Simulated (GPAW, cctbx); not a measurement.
# By hand: from a DFT structure factor to an extinction distance in Si2Ni

Si2Ni, Fm-3m (no. 225), a = 5.4621 Å, b = 5.4621 Å, c = 5.4621 Å, α = 90.00°, β = 90.00°, γ = 90.00°.

```
atom  mult.    x    y    z
 Ni1      4    0    0    0
 Si1      8  1/4  3/4  3/4
```

The structure was built from the fluorite structure type, with a starting volume within about 10 % of a database entry's, and then relaxed; it need not be the stable form.

A DFT run (GPAW, PBE, 450 eV, 7×7×7 k-points, Fermi–Dirac width 0.1 eV, spin-polarised) gives the static X-ray structure factor of 111 as 95.791 e for the conventional cell; superposed free atoms give 94.517 e. **Problem.** Find the Fourier component V of the crystal potential and the two-beam extinction distance at 120 kV in both cases.

### 1. Geometry

The cell volume is Ω = 162.96 Å³ and d(111) = 3.1535 Å, so g = 1/d = 0.3171 Å⁻¹.

### 2. The nuclei

Electrons feel nuclei as well as electrons, so the nuclear charges are summed with the same phases.

Phase sums Σ exp(2πi h·x), turned so that the total is real and positive: Ni +4.000, Si 0.000. Then F_Z = 28 × (+4.000) + 14 × (0.000) = 112.00 e. The electron term has the same sign for this reflection.

### 3. Mott–Bethe

Poisson's equation, term by term, gives V = (e/4πε₀)(F_Z − F)/(πΩg²), with e/4πε₀ = 14.3996 V Å.

The prefactor is 14.3996 × 3.1535²/(π × 162.96) = 0.27971 V per electron. Free atoms: (112.00 − 94.517) × 0.27971 = 4.890 V. Crystal: (112.00 − 95.791) × 0.27971 = 4.534 V. F changes by +1.35 % and V by -7.3 %: the same 1.27 e is measured against F_Z − F = 17.5 e in place of F = 94.5 e.

### 4. Extinction distance

In the two-beam case ξ = 1/(λU) with U = 2γm₀eV/h², that is ξ = 150.41 V Å²/(γλV).

At 120 kV, λ = 0.03349 Å and γ = 1.2348. Free atoms: ξ = 744 Å. Crystal: ξ = 802 Å. The thickness fringes go as sin²(πt/ξ), so the two patterns slip by a quarter of a period when t|1/ξ₁ − 1/ξ₀| = 1/4, at t ≈ 255 nm. Thermal motion, absorption and many-beam coupling, left out here, change a real pattern.

### 5. Answer

V(111) is 4.53 V against 4.89 V, and ξ is 802 against 744 Å. Limits: static atoms, two beams.

Run times and hardware (Si2Ni), on shared hosts:

| program | run | level | atoms | k-mesh | cutoff | hardware | wall time |
| --- | --- | --- | --- | --- | --- | --- | --- |
| GPAW | relaxation | PBE, spin-polarised | 3 | 6×6×6 | 570 eV | 4 MPI ranks of Arm Neoverse V1 | 26 s |
| GPAW | SCF and density | PBE, spin-polarised | 3 | 7×7×7 | 450 eV | 4 MPI ranks of Arm Neoverse V1 | 8.3 s |
| cctbx | structure factors | – | – | – | – | 1 thread of Arm Neoverse V1 | 0.25 s |

Each time is that of one step. Some steps read the files of earlier runs, which need not all be listed here.

[Outputs are excerpts: Python notices, other lines and further rows are left out; steps that failed or that the build refused (PBEsol, TPSS) are not shown.]

[Logs are printed without paths, hosts, clocks, repeated set-up lines and the standing remarks that a program may print on its own settings, such as how far it seeks lower states.]
